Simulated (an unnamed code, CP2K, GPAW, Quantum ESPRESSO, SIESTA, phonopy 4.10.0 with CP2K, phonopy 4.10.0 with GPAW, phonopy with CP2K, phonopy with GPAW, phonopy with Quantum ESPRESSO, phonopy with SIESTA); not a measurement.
# AgSnI3 (Pm-3m): modes at Γ in several programs, part 2 of 3

Is this structure of AgSnI3 (Pm-3m) stable at the zone centre, and do the programs agree?

Quantum ESPRESSO 7.5; DFT LDA, scalar-relativistic, plane waves, JTH PAW pseudopotentials (first level; the others are named where they enter).

So far, highest optical zone-centre mode (no LO-TO term) (cm⁻¹): step 5 (from forces to phonons, Quantum ESPRESSO LDA (own cell)) 126.

The structure was built from a prototype and need not be the compound's stable phase.

## Step 7: From forces to phonons, GPAW LDA

Level of this step: DFT LDA, scalar-relativistic, plane waves, GPAW PAW setups (phonopy 4.10.0 with GPAW).

The input, phonons.py:

```python
import numpy as np
import phonopy

ph = phonopy.load('phonopy_disp.yaml', produce_fc=False, is_nac=False)
f = np.load('forces.npy')
ph.forces = f - f.mean(axis=1, keepdims=True)
ph.produce_force_constants()
ph.symmetrize_force_constants()
ph.run_qpoints([[0, 0, 0]])
print('THz', np.round(ph.qpoints.frequencies[0], 3))
ph.set_irreps([0, 0, 0], degeneracy_tolerance=0.05)
ph.show_irreps()
```

Launch:

```sh
> python phonons.py
```

What it wrote:

```text
THz [-1.824 -1.824 -1.824 -0.772 -0.772 -0.772 -0.     0.     0.     0.623
  0.623  0.623  3.765  3.765  3.765]

-------------------------------
  Irreducible representations
-------------------------------
q-point: [0. 0. 0.]
Point group: m-3m
Point group at q-point: m-3m

Original rotation matrices:

     1         2         3         4         5         6
 --------  --------  --------  --------  --------  --------
  1  0  0  -1  0  0   0 -1  0   0  1  0  -1  0  0   1  0  0
  0  1  0   0 -1  0   1  0  0  -1  0  0   0 -1  0   0  1  0
  0  0  1   0  0 -1   0  0  1   0  0 -1   0  0  1   0  0 -1

     7         8         9        10        11        12
 --------  --------  --------  --------  --------  --------
  0  1  0   0 -1  0   1  0  0  -1  0  0   0 -1  0   0  1  0
 -1  0  0   1  0  0   0 -1  0   0  1  0  -1  0  0   1  0  0
  0  0  1   0  0 -1   0  0 -1   0  0  1   0  0 -1   0  0  1

    13        14        15        16        17        18
 --------  --------  --------  --------  --------  --------
 -1  0  0   1  0  0   0  1  0   0 -1  0   0  0  1   0  0 -1
  0  1  0   0 -1  0   1  0  0  -1  0  0   1  0  0  -1  0  0
  0  0 -1   0  0  1   0  0 -1   0  0  1   0  1  0   0 -1  0

    19        20        21        22        23        24
 --------  --------  --------  --------  --------  --------
  0  0  1   0  0 -1   0  0  1   0  0 -1   0  0  1   0  0 -1
  0 -1  0   0  1  0  -1  0  0   1  0  0   0  1  0   0 -1  0
  1  0  0  -1  0  0   0 -1  0   0  1  0  -1  0  0   1  0  0

    25        26        27        28        29        30
 --------  --------  --------  --------  --------  --------
  0  0 -1   0  0  1   0  0 -1   0  0  1   0  0 -1   0  0  1
  1  0  0  -1  0  0   0 -1  0   0  1  0  -1  0  0   1  0  0
  0 -1  0   0  1  0  -1  0  0   1  0  0   0  1  0   0 -1  0

    31        32        33        34        35        36
 --------  --------  --------  --------  --------  --------
  0  0 -1   0  0  1   0  1  0   0 -1  0   1  0  0  -1  0  0
[...]
37        38        39        40        41        42
 --------  --------  --------  --------  --------  --------
[...]
43        44        45        46        47        48
 --------  --------  --------  --------  --------  --------
[...]
Transformation matrix:

 1.000  0.000  0.000
 0.000  1.000  0.000
 0.000  0.000  1.000

Rotation matrices after transformation matrix:

     E         i        C4        S4       C4^2       sgh
 --------  --------  --------  --------  --------  --------
[...]
C4        S4       C4^2       sgh       C2        sgd
 --------  --------  --------  --------  --------  --------
[...]
C4^2       sgh       C2        sgd       C3        S6
 --------  --------  --------  --------  --------  --------
[...]
C2        sgd       C3        S6        C4        S4
 --------  --------  --------  --------  --------  --------
[...]
C3        S6        C2        sgd       C3        S6
 --------  --------  --------  --------  --------  --------
[...]
C4        S4        C3        S6        C4        S4
 --------  --------  --------  --------  --------  --------
[...]
0  1  0   0 -1  0   0  0  1   0  0 -1   0  0  1   0  0 -1
  1  0  0  -1  0  0   1  0  0  -1  0  0   0 -1  0   0  1  0

    C3        S6        C2        sgd       C3        S6
 --------  --------  --------  --------  --------  --------
  0 -1  0   0  1  0  -1  0  0   1  0  0   0 -1  0   0  1  0
  0  0  1   0  0 -1   0  0  1   0  0 -1   0  0 -1   0  0  1
 -1  0  0   1  0  0   0  1  0   0 -1  0   1  0  0  -1  0  0

    C2        sgd       C3        S6        C4        S4
 --------  --------  --------  --------  --------  --------
 -1  0  0   1  0  0   0  1  0   0 -1  0   1  0  0  -1  0  0
  0  0 -1   0  0  1   0  0 -1   0  0  1   0  0 -1   0  0  1
  0 -1  0   0  1  0  -1  0  0   1  0  0   0  1  0   0 -1  0

Character table:

  1 (  -1.824): T1u
    ( 3,   0.0) ( 3, 180.0) ( 1,   0.0) ( 1, 180.0) ( 1, 180.0) ( 1,   0.0)
    ( 1,   0.0) ( 1, 180.0) ( 1, 180.0) ( 1,   0.0) ( 1, 180.0) ( 1,   0.0)
    ( 1, 180.0) ( 1,   0.0) ( 1, 180.0) ( 1,   0.0) ( 0,   0.0) ( 0,   0.0)
    ( 1, 180.0) ( 1,   0.0) ( 0,   0.0) ( 0,   0.0) ( 1,   0.0) ( 1, 180.0)
    ( 0,   0.0) ( 0,   0.0) ( 1, 180.0) ( 1,   0.0) ( 0,   0.0) ( 0,   0.0)
    ( 1,   0.0) ( 1, 180.0) ( 0,   0.0) ( 0,   0.0) ( 1,   0.0) ( 1, 180.0)
    ( 0,   0.0) ( 0,   0.0) ( 1, 180.0) ( 1,   0.0) ( 0,   0.0) ( 0,   0.0)
    ( 1, 180.0) ( 1,   0.0) ( 0,   0.0) ( 0,   0.0) ( 1,   0.0) ( 1, 180.0)

  4 (  -0.772): T2u
    ( 3,   0.0) ( 3, 180.0) ( 1, 180.0) ( 1,   0.0) ( 1, 180.0) ( 1,   0.0)
    ( 1, 180.0) ( 1,   0.0) ( 1, 180.0) ( 1,   0.0) ( 1,   0.0) ( 1, 180.0)
    ( 1, 180.0) ( 1,   0.0) ( 1,   0.0) ( 1, 180.0) ( 0,   0.0) ( 0,   0.0)
    ( 1,   0.0) ( 1, 180.0) ( 0,   0.0) ( 0,   0.0) ( 1, 180.0) ( 1,   0.0)
    ( 0,   0.0) ( 0,   0.0) ( 1,   0.0) ( 1, 180.0) ( 0,   0.0) ( 0,   0.0)
    ( 1, 180.0) ( 1,   0.0) ( 0,   0.0) ( 0,   0.0) ( 1, 180.0) ( 1,   0.0)
    ( 0,   0.0) ( 0,   0.0) ( 1,   0.0) ( 1, 180.0) ( 0,   0.0) ( 0,   0.0)
    ( 1,   0.0) ( 1, 180.0) ( 0,   0.0) ( 0,   0.0) ( 1, 180.0) ( 1,   0.0)

  7 (  -0.000): T1u
[...]
10 (   0.623): T1u
[...]
13 (   3.765): T1u
    ( 3,   0.0) ( 3, 180.0) ( 1,   0.0) ( 1, 180.0) ( 1, 180.0) ( 1,   0.0)
    ( 1,   0.0) ( 1, 180.0) ( 1, 180.0) ( 1,   0.0) ( 1, 180.0) ( 1,   0.0)
    ( 1, 180.0) ( 1,   0.0) ( 1, 180.0) ( 1,   0.0) ( 0,   0.0) ( 0,   0.0)
    ( 1, 180.0) ( 1,   0.0) ( 0,   0.0) ( 0,   0.0) ( 1,   0.0) ( 1, 180.0)
    ( 0,   0.0) ( 0,   0.0) ( 1, 180.0) ( 1,   0.0) ( 0,   0.0) ( 0,   0.0)
    ( 1,   0.0) ( 1, 180.0) ( 0,   0.0) ( 0,   0.0) ( 1,   0.0) ( 1, 180.0)
    ( 0,   0.0) ( 0,   0.0) ( 1, 180.0) ( 1,   0.0) ( 0,   0.0) ( 0,   0.0)
    ( 1, 180.0) ( 1,   0.0) ( 0,   0.0) ( 0,   0.0) ( 1,   0.0) ( 1, 180.0)
```

Numbers from this step:

```
highest optical zone-centre mode (no LO-TO term) : 125.6 cm⁻¹
lowest optical zone-centre mode                  : -60.84 cm⁻¹
```

No LO-TO term; unit eigenvectors of the mass-weighted matrix. The modes at Γ (shares of kinetic energy by element, %) (negative means imaginary):

```tsv
mode	frequency (cm⁻¹)	symmetry	Ag %	Sn %	I %
1	-60.8	T1u	74	0	26
2	-60.8	T1u	74	0	26
3	-60.8	T1u	74	0	26
4	-25.8	T2u	0	0	100
5	-25.8	T2u	0	0	100
6	-25.8	T2u	0	0	100
7	0.0	T1u	18	20	63
8	0.0	T1u	18	20	63
9	0.0	T1u	18	20	63
10	20.8	T1u	8	50	42
11	20.8	T1u	8	50	42
12	20.8	T1u	8	50	42
13	125.6	T1u	0	31	69
14	125.6	T1u	0	31	69
15	125.6	T1u	0	31	69
```

The highest optical mode goes from 125.9 cm⁻¹ in the first level to 125.6 cm⁻¹ in the same cell.

## Step 8: Side by side: Quantum ESPRESSO LDA JTH PAW 40 (own cell) and GPAW LDA 600

Modes are matched by rank at each shared wavevector, so modes of unlike symmetry can be paired where their order differs.

Numbers from this step:

| Item | Value |
| --- | --- |
| root-mean-square difference | 1.09 cm⁻¹ |
| largest difference | 1.95 cm⁻¹ |

Mode numbers are those of the first run; the acoustic modes at Γ are left out. Frequencies side by side, by row:

```tsv
q (reciprocal lattice)	mode	Quantum ESPRESSO LDA JTH PAW 40 (own cell) (cm⁻¹)	GPAW LDA 600 (cm⁻¹)
0 0 0	1	-61.02	-60.84
0 0 0	2	-61.02	-60.84
0 0 0	3	-61.02	-60.84
0 0 0	4	-26.66	-25.77
0 0 0	5	-26.66	-25.77
0 0 0	6	-26.66	-25.77
0 0 0	10	18.82	20.77
0 0 0	11	18.82	20.77
0 0 0	12	18.82	20.77
0 0 0	13	125.9	125.6
0 0 0	14	125.9	125.6
0 0 0	15	125.9	125.6
```

The largest difference on the solved modes is 1.95 cm⁻¹, 1.5 % of the first level's highest frequency.

## Step 9: Forces on displaced atoms, CP2K LDA DZVP-MOLOPT-SR-GTH

Gaussian orbitals (DZVP-MOLOPT-SR-GTH) carry the states and a plane-wave grid the density; both limit the forces.

This step: DFT LDA, Gaussian and plane waves, DZVP-MOLOPT-SR-GTH basis, GTH pseudopotentials (CP2K 2026.2).

The input, forces.py:

```python
import os
import numpy as np
from ase.io import read, write
from ase.units import Rydberg
from ase.calculators.cp2k import CP2K
from glob import glob

INP = '''&FORCE_EVAL
 &DFT
  &XC
   &XC_FUNCTIONAL PADE
   &END
  &END
  &MGRID
   REL_CUTOFF 60
  &END
  &QS
   EPS_DEFAULT 1E-12
  &END
  &KPOINTS
   SCHEME MONKHORST-PACK 6 6 6
   GAMMA_CENTERED T
  &END
  &SCF
   EPS_SCF 2E-8
   SCF_GUESS ATOMIC
   ADDED_MOS 10
   &DIAGONALIZATION
   &END
   &MIXING
    METHOD BROYDEN_MIXING
    ALPHA 0.2
    NBUFFER 10
   &END
   &SMEAR
    METHOD FERMI_DIRAC
    ELECTRONIC_TEMPERATURE 1160
   &END
  &END
 &END
&END'''

def calculator(label):
    return CP2K(command='mpirun -n 4 cp2k.psmp -s', label=label, xc=None, basis_set='DZVP-MOLOPT-SR-GTH', basis_set_file='BASIS_MOLOPT',
                potential_file='GTH_POTENTIALS', pseudo_potential='GTH-PADE', cutoff=800 * Rydberg, max_scf=200,
                stress_tensor=False, print_level='MEDIUM', inp=INP)

forces = []
for name in sorted(glob('POSCAR-*')):
    atoms = read(name, format='vasp')
    atoms.calc = calculator(name.replace('POSCAR', 'disp'))
    forces.append(atoms.get_forces())
    print(name, 'energy', round(atoms.get_potential_energy(), 6), 'eV  largest force', round(float(abs(forces[-1]).max()), 5), 'eV/A', flush=True)
    atoms.calc.close()
np.save('forces.npy', np.array(forces))
```

The input, POSCAR:

```
Ag Sn I 
 1.0000000000000000
     5.8345682000000005    0.0000000000000000    0.0000000000000000
     0.0000000000000000    5.8345682000000005    0.0000000000000000
     0.0000000000000000    0.0000000000000000    5.8345682000000005
 Ag  Sn  I  
   1   1   3
Direct
  0.0000000000000000  0.0000000000000000  0.0000000000000000
  0.5000000000000000  0.5000000000000000  0.5000000000000000
  0.5000000000000000  0.5000000000000000  0.0000000000000000
  0.5000000000000000  0.0000000000000000  0.5000000000000000
  0.0000000000000000  0.5000000000000000  0.5000000000000000
```

The input, displace.py:

```python
import phonopy
from phonopy.interface.calculator import read_crystal_structure, write_supercells_with_displacements

cell, info = read_crystal_structure('POSCAR', interface_mode='vasp')
ph = phonopy.Phonopy(cell, supercell_matrix=[1, 1, 1], primitive_matrix='P')
ph.generate_displacements(distance=0.01)
write_supercells_with_displacements('vasp', ph.supercell, ph.supercells_with_displacements)
ph.save('phonopy_disp.yaml')
print(len(ph.supercells_with_displacements), 'displaced supercells of', len(ph.supercell), 'atoms')
```

Launch:

```sh
> python displace.py
> python forces.py
```

What it wrote:

```text
POSCAR-001 energy -2043.675542 eV  largest force 0.01152 eV/A
POSCAR-002 energy -2043.6754 eV  largest force 0.02895 eV/A
POSCAR-003 energy -2043.675373 eV  largest force 0.03386 eV/A
```

Worked out from the results:

- net force left over, by displaced cell: 1.00e-5, 0, 0 eV/Å

The largest force components lie between 0.012 and 0.034 eV/Å.

## Step 10: Force constants by phonopy, CP2K LDA DZVP-MOLOPT-SR-GTH

phonons.py is that of step 7.

Launch:

```sh
> python phonons.py
```

What it wrote:

```text
THz [-1.909 -1.909 -1.909 -0.936 -0.936 -0.936 -0.359 -0.359 -0.359 -0.
  0.     0.     3.683  3.683  3.683]

-------------------------------
  Irreducible representations
-------------------------------
q-point: [0. 0. 0.]
Point group: m-3m
Point group at q-point: m-3m

Original rotation matrices:

     1         2         3         4         5         6
 --------  --------  --------  --------  --------  --------
  1  0  0  -1  0  0   0 -1  0   0  1  0  -1  0  0   1  0  0
  0  1  0   0 -1  0   1  0  0  -1  0  0   0 -1  0   0  1  0
  0  0  1   0  0 -1   0  0  1   0  0 -1   0  0  1   0  0 -1

     7         8         9        10        11        12
 --------  --------  --------  --------  --------  --------
[...]
13        14        15        16        17        18
 --------  --------  --------  --------  --------  --------
[...]
37        38        39        40        41        42
[...]
43        44        45        46        47        48
[...]
Transformation matrix:

 1.000  0.000  0.000
 0.000  1.000  0.000
[...]
C2        sgd       C3        S6        C4        S4
[...]
C3        S6        C2        sgd       C3        S6
[...]
C4        S4        C3        S6        C4        S4
[...]
C3        S6        C2        sgd       C3        S6
 --------  --------  --------  --------  --------  --------
[...]
C2        sgd       C3        S6        C4        S4
 --------  --------  --------  --------  --------  --------
[...]
0  0 -1   0  0  1   0  0 -1   0  0  1   0  0 -1   0  0  1
  0 -1  0   0  1  0  -1  0  0   1  0  0   0  1  0   0 -1  0

Character table:

  1 (  -1.909): T1u
    ( 3,   0.0) ( 3, 180.0) ( 1,   0.0) ( 1, 180.0) ( 1, 180.0) ( 1,   0.0)
    ( 1,   0.0) ( 1, 180.0) ( 1, 180.0) ( 1,   0.0) ( 1, 180.0) ( 1,   0.0)
    ( 1, 180.0) ( 1,   0.0) ( 1, 180.0) ( 1,   0.0) ( 0,   0.0) ( 0,   0.0)
[...]
4 (  -0.936): T2u
[...]
7 (  -0.359): T1u
[...]
10 (   0.000): T1u
[...]
13 (   3.683): T1u
[...]
( 0,   0.0) ( 0,   0.0) ( 1, 180.0) ( 1,   0.0) ( 0,   0.0) ( 0,   0.0)
    ( 1, 180.0) ( 1,   0.0) ( 0,   0.0) ( 0,   0.0) ( 1,   0.0) ( 1, 180.0)
```

Worked out from the results:

```
highest optical zone-centre mode (no LO-TO term) : 122.8 cm⁻¹
lowest optical zone-centre mode                  : -63.68 cm⁻¹
```

No LO-TO term; unit eigenvectors of the mass-weighted matrix. The modes at Γ (shares of kinetic energy by element, %) (negative means imaginary):

```tsv
mode	frequency (cm⁻¹)	symmetry	Ag %	Sn %	I %
1	-63.7	T1u	71	0	28
2	-63.7	T1u	71	0	28
3	-63.7	T1u	71	0	28
4	-31.2	T2u	0	0	100
5	-31.2	T2u	0	0	100
6	-31.2	T2u	0	0	100
7	-12.0	T1u	11	54	35
8	-12.0	T1u	11	54	35
9	-12.0	T1u	11	54	35
10	0.0	T1u	18	20	63
11	0.0	T1u	18	20	63
12	0.0	T1u	18	20	63
13	122.8	T1u	0	26	74
14	122.8	T1u	0	26	74
15	122.8	T1u	0	26	74
```

The highest optical mode goes from 126 cm⁻¹ in the first level to 123 cm⁻¹ in the same cell.

## Step 11: The two compared: Quantum ESPRESSO LDA JTH PAW 40 (own cell) and CP2K LDA DZVP-MOLOPT-SR-GTH 800

Numbers from this step:

| Item | Value |
| --- | --- |
| root-mean-square difference | 15.7 cm⁻¹ |
| largest difference | 30.8 cm⁻¹ |

Optical modes, paired by symmetry label. Frequencies side by side, by row:

```tsv
q (reciprocal lattice)	mode	Quantum ESPRESSO LDA JTH PAW 40 (own cell) (cm⁻¹)	CP2K LDA DZVP-MOLOPT-SR-GTH 800 (cm⁻¹)
0 0 0	1	-61.02	-63.68
0 0 0	2	-61.02	-63.68
0 0 0	3	-61.02	-63.68
0 0 0	4	-26.66	-31.22
0 0 0	5	-26.66	-31.22
0 0 0	6	-26.66	-31.22
0 0 0	10	18.82	-11.98
0 0 0	11	18.82	-11.98
0 0 0	12	18.82	-11.98
0 0 0	13	125.9	122.8
0 0 0	14	125.9	122.8
0 0 0	15	125.9	122.8
```

The largest difference on the solved modes is 30.8 cm⁻¹, 24 % of the first level's highest frequency, on a mode that goes from 19 to 12i cm⁻¹.

## Step 12: Displaced cells, SIESTA LDA DZP

Strictly confined atomic orbitals (DZP) keep the basis small; forces then carry an error of the basis and a ripple from the real-space grid.

This step: DFT LDA, numerical atomic orbitals (DZP), PseudoDojo norm-conserving pseudopotentials converted to PSML (SIESTA 5.4.2).

The input, forces.py:

```python
import os
import numpy as np
from ase.io import read, write
from ase.units import Rydberg
from ase.calculators.siesta import Siesta
from ase.calculators.siesta.parameters import Species
from glob import glob

def calculator(label):
    return Siesta(label='siesta', directory=label, command='mpirun -n 4 siesta < PREFIX.fdf > PREFIX.out', xc='PW92', basis_set='DZP',
                  energy_shift=0.002 * Rydberg, mesh_cutoff=800 * Rydberg, spin='non-polarized', pseudo_path=os.path.abspath('pseudo'), symlink_pseudos=True,
                  species=[Species(symbol=e, basis_set='DZP', pseudopotential=e + '.psml') for e in ['Ag', 'Sn', 'I']],
                  fdf_arguments={'kgrid.MonkhorstPack': ['6 0 0 0.0', '0 6 0 0.0', '0 0 6 0.0'], 'SCF.DM.Tolerance': 1e-6, 'MaxSCFIterations': 200, 'SCF.MustConverge': True,
                                 'ElectronicTemperature': '0.1 eV', 'SCF.Mixer.Weight': 0.2, 'SCF.Mixer.History': 8, 'Diag.ParallelOverK': True,
                                 'Grid.CellSampling': ['0.5 0.5 0.0', '0.5 0.0 0.5', '0.0 0.5 0.5']})

forces = []
for name in sorted(glob('POSCAR-*')):
    atoms = read(name, format='vasp')
    atoms.calc = calculator(name.replace('POSCAR', 'disp'))
    forces.append(atoms.get_forces())
    print(name, 'energy', round(atoms.get_potential_energy(), 6), 'eV  largest force', round(float(abs(forces[-1]).max()), 5), 'eV/A', flush=True)
np.save('forces.npy', np.array(forces))
```

POSCAR is that of step 9.

displace.py is that of step 9.

Launch:

```sh
> python displace.py
> python forces.py
```

What it wrote:

```text
POSCAR-001 energy -7415.513037 eV  largest force 0.01117 eV/A
POSCAR-002 energy -7415.512821 eV  largest force 0.04346 eV/A
POSCAR-003 energy -7415.512824 eV  largest force 0.04503 eV/A
```

Worked out from the results:

```
net force left over, by displaced cell : 2.00e-5, 2.40e-4, 8.00e-5 eV/Å
```

The largest force components lie between 0.011 and 0.045 eV/Å.

(Part 2 of 3 ends here.)

[Host names and launcher messages were left out of these logs when they were recorded.]

[Logs are printed without paths, hosts, clocks, repeated set-up lines and the standing remarks that a program may print on its own settings, such as how far it seeks lower states.]

[Hosts, paths, dates, database ids (printed as entryN), source tags and the programs' standing remarks are cut or masked in the printed files.]
